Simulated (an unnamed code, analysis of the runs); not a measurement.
# Scatterers in a linear C chain, part 3 of 6

Which defect blocks the current most, and in which spin?

unnamed code; DFT PBE, plane waves, PAW; relaxation of a chain's period (the session's first sound run).

So far, absolute moment (μB): step 4 (relaxing the junction, 16 atoms, spin collinear, defect one …) 4.51.

### Step 5. Transmission, 16 atoms, spin collinear

This step: DFT PBE, plane waves, PAW; transmission of a junction in a chain (unnamed code).

The cell is now read as a scatterer between two semi-infinite leads, named by two sites one period apart. The scattering states in its self-consistent potential are matched to the leads' states at each energy. One point across is taken, as for a wire in vacuum.

File input.yaml:

```yaml
crystal:
  lattice:
    - [7.5, 0.0, 0.0]
    - [0.0, 7.5, 0.0]
    - [0.0, 0.0, 21.9242488094]
  atoms:
    - { symbol: C, position: [0.5, 0.5, 0.0] }
    - { symbol: C, position: [0.5, 0.5, 0.058497582] }
    - { symbol: C, position: [0.5, 0.5, 0.116995165] }
    - { symbol: C, position: [0.5, 0.5, 0.175492747] }
    - { symbol: C, position: [0.5, 0.5, 0.2338931385] }
    - { symbol: C, position: [0.5, 0.5, 0.291540357] }
    - { symbol: C, position: [0.5, 0.5, 0.3504413189] }
    - { symbol: C, position: [0.5, 0.5, 0.4084349271] }
    - { symbol: Mo, position: [0.5, 0.5, 0.5], spin: 1.62 }
    - { symbol: C, position: [0.5, 0.5, 0.5915650729] }
    - { symbol: C, position: [0.5, 0.5, 0.6495586811] }
    - { symbol: C, position: [0.5, 0.5, 0.708459643] }
    - { symbol: C, position: [0.5, 0.5, 0.7661068615] }
    - { symbol: C, position: [0.5, 0.5, 0.824507253] }
    - { symbol: C, position: [0.5, 0.5, 0.883004835] }
    - { symbol: C, position: [0.5, 0.5, 0.941502418] }
magnetization:
  spin_polarized: true
kpoints:
  mp_grid: { grid: [1, 1, 6] }
scf:
  occupations: { method: fermi_dirac, width: 0.05 }
hamiltonian:
  xc: pbe
output:
  transmission:
    e_range: [-2, 2]
    de: 0.035
    kmesh: [1, 1]
    reduced_basis: true
    leads: [[15, 0]]
  dos: { projected: true, e_range: [-4, 3] }
  write_potential: true
  write_density: true
  volumetric_format: npy
  elf: true
```

Launch:

```console
$ dft run input.yaml --threads 4 --pin off --max-ram 8192MiB --backend cpu --events-out ev --progress --plain --runs-dir out
```

Numbers of over 12 decimals in the logs are rounded to 6 here.

Output:

```text
[...]
Crystal: 16 atoms, lattice volume = 1233.239 Å³
Basis set: ecut = 420 eV, 24153 PW (Γ)
Bands: 54, of which v1, the nominal top of the filled ones, is band 37 counted from 1 (36 counted from 0)
Symmetry: 16 space group operations
[...]
k-points: 4 of 6
[...]
Starting moments: Σ|m| = 1.62 μB on 1 of 16 sites
[...]
SCF iter   1: F=—  HF=-8714.422423 eV  |F-HF|=—  |Δ(HF+E_count)|=         —  Δρ=3.29e-2 (↑3.29e-2 ↓2.84e-2)  dr2=9.31e1  dr2_m=3.58e-1  M=0.256 μB ∫|m|=0.446 μB  β_m=0.30  ethr=3.10e-3  ⟨swp⟩=6.9  Hψ=2007  notcnv=0  defer=26
[...]
SCF iter  16: F=-8699.989508 eV  HF=-8699.989508 eV  |F-HF|=2.92e-9  |Δ(HF+E_count)|=   5.43e-8  Δρ=5.12e-7 (↑5.12e-7 ↓2.21e-7)  dr2=9.32e-9  dr2_m=8.00e-10  M=3.226 μB ∫|m|=4.735 μB  ethr=3.80e-11  ⟨swp⟩=21.0  Hψ=3300  notcnv=0
SCF 1 converged in 16 iterations: F = -8699.989508 eV  dr2 = 9.32e-9
[...]
transmission: 56 of 336 steps passed
transmission: 84 of 336 steps passed
[...]
transmission: 336 of 336 steps passed
WARN: The output density's exchange-correlation potential varies sharply where the density is thin. Do not read a vacuum level from v_tot or v_xc, or from such a field of the output density. On a cell that repeats whose density bears no net charge and no dipole along the vacuum's axis use v_es (v_loc + v_h of the components); under efield.dipole_correction with no amplitude use v_es + v_field, which holds any externa [...]
SCF converged after 16 iterations
Magnetization: 3.2264 μB (38.6132 up, 35.3868 down)
Absolute magnetization: 4.7351 μB (∫|ρ↑−ρ↓|, with the PAW one-centre terms)
[...]
Per-site moments (μB) at R_I (Å): [(0.018945, 0.529038), (-0.026808, 0.529038), (0.019250, 0.529038), (-0.028093, 0.528159), (0.019435, 0.521347), (-0.029871, 0.521347), (0.024116, 0.524480), (-0.050699, 0.524480), (1.586859, 0.828092), (-0.050699, 0.524480), (0.024116, 0.524480), (-0.029871, 0.521347), (0.019435, 0.521347), (-0.028093, 0.528159), (0.019250, 0.529038), (-0.026808, 0.529038)]
Free energy (F): -8699.989508 eV
[...]
Internal energy: -8699.926105 eV  (E = F + TS)
E sigma→0 (E₀):  -8699.957806 eV
Entropy (-TS):   -0.063402 eV (-3.963 meV/atom)
Fermi energy:    -3.722848 eV
[...]
--- Band table (eV; the first three rows and the last of 8) ---
  k-point 0 ↑: bands = [... 33 lower, -4.7200, -4.5036, -4.5036, -4.1356, -4.1275, -3.8112, -2.5812, -2.5812, ... 13 higher]
  k-point 1 ↑: bands = [... 33 lower, -4.9312, -4.2700, -4.2700, -4.1356, -4.1275, -3.8112, -2.8273, -2.8273, ... 13 higher]
  k-point 2 ↑: bands = [... 33 lower, -5.1826, -4.1356, -4.1275, -3.9423, -3.9423, -3.8112, -3.1861, -3.1861, ... 13 higher]
  k-point 3 ↓: bands = [... 33 lower, -5.0418, -3.5980, -3.5980, -2.9661, -2.9661, -1.8283, -1.4619, -1.4355, ... 13 higher]
--- Transmission ---
  basis      : 497 plane waves across, 28 finite elements along
  points     : 1, standing for a mesh of 1 x 1
[...]
crystal 0  : C1, at the sites [15, 0], period 1.2825 Å, over 11.54 Å; its Hamiltonian steps by up to 41.2 meV: too much for a lead, lay more layers or, if its atoms are ordered, name the step of that order
[...]
filled         : 59.3 meV under the level at which it is neutral
    channels       : 2.000000e0 up, 2.000000e0 down
[...]
junction   : crystal 0 to crystal 0, 0.11 to 20.75 Å
    transmission   : 1.879736e0 up, 7.075449e-1 down
    error estimate : 2.643375e-4 up, 1.175509e-4 down from the reduction of the transverse basis, at the most 2.870824e-4 at -0.425000 eV
    conductance    : 1.7816e14 S/m² at 300 K (1.7815e14 on every other energy)
    error estimate : 0.0 % from the energy spacing and 0.0 % from band edges of the leads and from resonances (wavevectors taken as independent; lower de), 0.0 % from the reduction of the transverse basis, 2.0 % from the steps of its leads' Hamiltonians or their offsets (lay more layers), 0.3 % from the distance to neutral
    resistance     : 4.5812e-4 Ω µm² beyond half of each lead's own
```

The job ended after 63 s (4 threads of Intel Xeon Platinum 8488C (Sapphire Rapids), shared host; peak memory 2.2 GiB; 3.6 min of CPU time).

This step gave:

```
energy at zero smearing                                       : -8699.9578 eV
total moment                                                  : 3.226 μB
absolute moment                                               : 4.735 μB
transmission at the energy nearest the Fermi level, spin up   : 1.880
transmission at the energy nearest the Fermi level, spin down : 0.7075
channels at the energy nearest the Fermi level, spin up       : 2
channels at the energy nearest the Fermi level, spin down     : 2
step of the lead's Hamiltonian                                : 41.2 meV
conductance of the junction                                   : 1.293 G₀
```

Transmission against energy, zero at the Fermi level:

```
energy (eV)  spin up  spin down
     -2.000    0.837      0.183
     -1.790    0.982      0.225
     -1.615     1.11      0.269
     -1.405     1.27      0.332
     -1.195     1.45      0.401
     -0.985     1.66      0.469
     -0.810     1.82      0.521
     -0.600     1.96      0.573
     -0.425     2.00      0.610
     -0.390     2.00      0.618
     -0.215     1.97      0.655
     -0.005     1.88      0.708
      0.205     1.78      0.779
      0.415     1.71      0.880
      0.590     1.66      0.993
      0.800     1.62       1.17
      1.010     1.59       1.38
      1.185     1.57       1.57
      1.395     1.56       1.77
      1.605     1.54       1.92
      1.815     1.52       1.99
```

Table of open channels of the lead by energy, zero at the Fermi level:

```
energy (eV)  spin up  spin down
     -2.000        2          2
     -1.895        2          2
     -1.790        2          2
     -1.685        2          2
     -1.615        2          2
     -1.510        2          2
     -1.405        2          2
     -1.300        2          2
     -1.195        2          2
     -1.090        2          2
     -0.985        2          2
     -0.915        2          2
     -0.810        2          2
     -0.705        2          2
     -0.600        2          2
     -0.495        2          2
     -0.390        2          2
     -0.285        2          2
     -0.215        2          2
     -0.110        2          2
     -0.005        2          2
      0.100        2          2
      0.205        2          2
      0.310        2          2
      0.415        2          2
      0.485        2          2
      0.590        2          2
      0.695        2          2
      0.800        2          2
      0.905        2          2
      1.010        2          2
      1.115        2          2
      1.185        2          2
      1.290        2          2
      1.395        2          2
      1.500        2          2
      1.605        2          2
      1.710        2          2
      1.815        2          2
      1.885        2          2
```

Projected DOS an atom over height of the atomic layer and energy from the Fermi level. Layers: C C C C C C C C Mo C C C C C C C (hydrogen named only where alone); broadened by a Gaussian of 0.15 eV, since few k-points sample the long cell.

Ten even steps from '_' (0.00 states/eV) to '@' (5.93 states/eV), each cell a mean:
```
________________________________
________________..______________
________________..______________
________________________________
________________________________
________________::______________
________________##______________
________________@@______________
________________==______________
________________________________
..____________..__..____________
________________..______________
________________________________
________________________________
__..____..____..__..____..____..
________________________________
______________..__..____________
..____..____..==__==..____..____
..____..____....__....____..____
________________________________
____..____....______....____..__
__....____....______....____....
```
Columns: height of the atomic layer (Å) from 0 to 20.6 (not evenly spaced); rows upwards: energy from the Fermi level (eV) from -3.98 to 1.47.

Site moment by atom:

```
atom  site moment (μB)
  C1              0.02
  C2             -0.03
  C3              0.02
  C4             -0.03
  C5              0.02
  C6             -0.03
  C7              0.02
  C8             -0.05
 Mo9              1.59
 C10             -0.05
 C11              0.02
 C12             -0.03
 C13              0.02
 C14             -0.03
 C15              0.02
 C16             -0.03
```

Spin density in the ca plane at fractional y = 0.500, with atoms of C and Mo within 0.2 Å of it.

Values in e/Å³, 11 rows by 16 columns, each cell a mean:
```
 0.00  0.00  0.00  0.00  0.00  0.00  0.00  0.00  0.00  0.00  0.00  0.00  0.00  0.00  0.00  0.00
 0.00  0.00  0.00  0.00  0.00  0.00  0.00  0.00  0.00  0.00  0.00  0.00  0.00  0.00  0.00  0.00
 0.00  0.00  0.00  0.00  0.00  0.00  0.00  0.00  0.01  0.02  0.00  0.00  0.00  0.00  0.00  0.00
 0.00  0.00  0.00  0.00  0.00  0.00  0.00  0.00  0.08  0.13  0.02  0.00  0.00  0.00  0.00  0.00
 0.01 -0.01 -0.01  0.01 -0.03  0.01 -0.01 -0.03  0.25  0.47  0.02 -0.03  0.02 -0.02  0.00  0.01
 0.02  0.00 -0.02  0.02 -0.03  0.02  0.00 -0.05  0.30  0.52  0.01 -0.04  0.03 -0.03  0.01  0.01
 0.01  0.00 -0.01  0.01 -0.02  0.01 -0.01 -0.02  0.21  0.39  0.02 -0.02  0.01 -0.01  0.00  0.00
 0.00  0.00  0.00  0.00  0.00  0.00  0.00  0.00  0.05  0.08  0.01  0.00  0.00  0.00  0.00  0.00
 0.00  0.00  0.00  0.00  0.00  0.00  0.00  0.00  0.01  0.01  0.00  0.00  0.00  0.00  0.00  0.00
 0.00  0.00  0.00  0.00  0.00  0.00  0.00  0.00  0.00  0.00  0.00  0.00  0.00  0.00  0.00  0.00
 0.00  0.00  0.00  0.00  0.00  0.00  0.00  0.00  0.00  0.00  0.00  0.00  0.00  0.00  0.00  0.00
```
Columns run along c (16.0 Å, from fractional 0.09 to 0.82 of the cell), rows up along a (7.5 Å). Atoms in or near the plane, at fractional coordinates: C at (0.12, 0.50), C at (0.18, 0.50), C at (0.23, 0.50), C at (0.29, 0.50), C at (0.35, 0.50), C at (0.41, 0.50), Mo at (0.50, 0.50), C at (0.59, 0.50), C at (0.65, 0.50), C at (0.71, 0.50), C at (0.77, 0.50).

ELF in the ca plane at fractional y = 0.500, with atoms of C and Mo within 0.2 Å of it. It is the smooth field of the valence electrons, not physical close to the nuclei.

Ten even steps from '0' (0.00) to '9' (0.87), each cell a mean:
```
00000000000000000000000123100000000000000000
00000000000000000000000122110000000000000000
00000000000000000000001122210000000000000000
00000000000000000000001222211000000000000000
00000000000000000001112233322111000000000000
22222222222222122223332333323432222122222222
55555555555555445555763244324765555445555555
87788778778877877877883367426987887777787788
97689679768967976995894588736967976995797699
95179239517814951891594764847925941881594288
96389459638936963893794676846946963883695398
98789779878978987987983478636987987887898788
66666666667766666766873245325876666666676666
33333333333333333334543234323543333333333333
11111111111111111111222333322221111111111111
00000000000000000000011232221100000000000000
00000000000000000000001122210000000000000000
00000000000000000000000122110000000000000000
00000000000000000000000122100000000000000000
00000000000000000000000122100000000000000000
```
Columns run along c (16.0 Å, from fractional 0.09 to 0.82 of the cell), rows up along a (7.5 Å). Atoms in or near the plane, at fractional coordinates: C at (0.12, 0.50), C at (0.18, 0.50), C at (0.23, 0.50), C at (0.29, 0.50), C at (0.35, 0.50), C at (0.41, 0.50), Mo at (0.50, 0.50), C at (0.59, 0.50), C at (0.65, 0.50), C at (0.71, 0.50), C at (0.77, 0.50).

Electrostatic potential energy in the ca plane at fractional y = 0.500, with atoms of C and Mo within 0.2 Å of it. With pseudopotentials it is smooth inside the atoms' cores, unlike the true potential.

Ten even steps from '0' (-72 eV) to '9' (2 eV), each cell a mean:
```
99999999999999999999999999999999999999999999
99999999999999999999999999999999999999999999
99999999999999999999999999999999999999999999
99999999999999999999999999999999999999999999
99999999999999999999999999999999999999999999
99999999999999999999999999999999999999999999
99999999999999999999999988899999999999999999
98899889889988988998999755689988988998898899
75366447536634753663588410268745744663574466
41023004102300410230167200057301400330140032
52135125214412521441277300158512521441252144
87788778778877877887788632479877877887787788
99999999999999999999999877899999999999999999
99999999999999999999999999999999999999999999
99999999999999999999999999999999999999999999
99999999999999999999999999999999999999999999
99999999999999999999999999999999999999999999
99999999999999999999999999999999999999999999
99999999999999999999999999999999999999999999
99999999999999999999999999999999999999999999
```
Columns run along c (16.0 Å, from fractional 0.09 to 0.82 of the cell; values clipped at the 3rd and 97th percentile), rows up along a (7.5 Å). Atoms in or near the plane, at fractional coordinates: C at (0.12, 0.50), C at (0.18, 0.50), C at (0.23, 0.50), C at (0.29, 0.50), C at (0.35, 0.50), C at (0.41, 0.50), Mo at (0.50, 0.50), C at (0.59, 0.50), C at (0.65, 0.50), C at (0.71, 0.50), C at (0.77, 0.50).

By hand: the program gives 1.7816 × 10^14 S/m² over the cell's cross-section of 56.25 Å² = 5.625 × 10^-19 m², so one cell conducts 1.002 × 10^-4 S. Divided by G0 = 2e²/h = 7.748 × 10^-5 S this is 1.29 G0, a resistance of 9.98 kΩ.

The conductance is 1.29 G₀, with 2 spin-up and 2 spin-down channels open in the lead. The lead's Hamiltonian steps by 41.2 meV, which the program calls too much for a lead.

### Step 6. Conductance and thermopower from T(E), 16 atoms

This step: Landauer integrals over the computed T(E), interpolated linearly between its energies (analysis of the runs above).

Conductance and thermopower are moments of T(E) over the thermal window; sliding the window along E stands for a gate that leaves T(E) rigid.

This step gave:

```yaml
conductance_at_300_k_interpolated_from_t_e: 1.293 G₀
thermopower_at_300_k: 0.4535 μV/K
lorenz_number_over_l0: 0.9997
spin_polarisation_of_the_transmission: 45.17 %
```

T(E) held rigid; rough near sharp steps of T(E). The conductance at 300 K by shift of the leads' level:

```
shift of the leads' level (eV)  conductance at 300 K (G₀)
                         -1.65                      0.670
                         -1.55                      0.721
                         -1.40                      0.803
                         -1.30                      0.862
                         -1.20                      0.925
                         -1.10                      0.989
                         -0.95                       1.09
                         -0.85                       1.15
                         -0.75                       1.20
                         -0.65                       1.25
                         -0.50                       1.29
                         -0.40                       1.31
                         -0.30                       1.31
                         -0.15                       1.31
                         -0.05                       1.30
                          0.05                       1.29
                          0.15                       1.28
                          0.30                       1.28
                          0.40                       1.29
                          0.50                       1.31
                          0.65                       1.34
                          0.75                       1.37
                          0.85                       1.41
                          0.95                       1.46
                          1.10                       1.53
                          1.20                       1.58
                          1.30                       1.62
                          1.40                       1.66
                          1.55                       1.71
                          1.65                       1.74
```

T(E) held rigid; rough near sharp steps of T(E). Thermopower at 300 K against shift of the leads' level:

```
shift of the leads' level (eV)  thermopower at 300 K (μV/K)
                         -1.65                        -5.36
                         -1.55                        -5.30
                         -1.45                        -5.27
                         -1.40                        -5.25
                         -1.30                        -5.19
                         -1.20                        -5.06
                         -1.10                        -4.83
                         -1.05                        -4.67
                         -0.95                        -4.25
                         -0.85                        -3.69
                         -0.75                        -3.03
                         -0.65                        -2.30
                         -0.60                        -1.92
                         -0.50                        -1.19
                         -0.40                       -0.551
                         -0.30                      -0.0460
                         -0.20                        0.292
                         -0.15                        0.395
                         -0.05                        0.473
                          0.05                        0.399
                          0.15                        0.201
                          0.20                       0.0656
                          0.30                       -0.258
                          0.40                       -0.628
                          0.50                        -1.01
                          0.60                        -1.39
                          0.65                        -1.57
                          0.75                        -1.89
                          0.85                        -2.14
                          0.95                        -2.30
                          1.05                        -2.36
                          1.10                        -2.34
                          1.20                        -2.23
                          1.30                        -2.00
                          1.40                        -1.69
                          1.45                        -1.51
                          1.55                        -1.13
                          1.65                       -0.740
```

The two levels move by half the bias each and T(E) is held rigid. Table of current from the zero-bias T(E) by bias:

```
bias (V)  current from the zero-bias T(E) (μA)
   0.000                                     0
   0.100                                  10.0
   0.200                                  20.0
   0.300                                  30.1
   0.400                                  40.1
   0.500                                  50.2
   0.600                                  60.2
   0.700                                  70.3
   0.800                                  80.3
   0.900                                  90.4
   1.000                                   100
   1.100                                   111
   1.200                                   121
   1.300                                   131
   1.400                                   141
   1.500                                   151
   1.600                                   161
   1.700                                   171
   1.800                                   180
   1.900                                   190
   2.000                                   200
```

By hand, Mott's formula: S = −(π²k²T/3e) d ln T/dE, and π²k²T/3e = 7.33 μV/K × eV at 300 K. The computed T is 2.60 at -0.075 eV and 2.58 at +0.065 eV (both spins added), so d ln T/dE ≈ -0.0639 per eV and S ≈ 0.469 μV/K, against 0.453 from the integrals.

The thermopower is 0.453 μV/K. The Lorenz ratio is 1.00, where the Wiedemann-Franz law gives 1. Moving the level by up to 0.1 eV either way gives 0.31 to 0.47 μV/K.

(Continued in part 4 of 6.)

[Logs are printed without paths, hosts, clocks, repeated set-up lines and the standing remarks that a program may print on its own settings, such as how far it seeks lower states.]

[Hosts, paths, dates, database ids (printed as entryN), source tags and the programs' standing remarks are cut or masked in the printed files.]
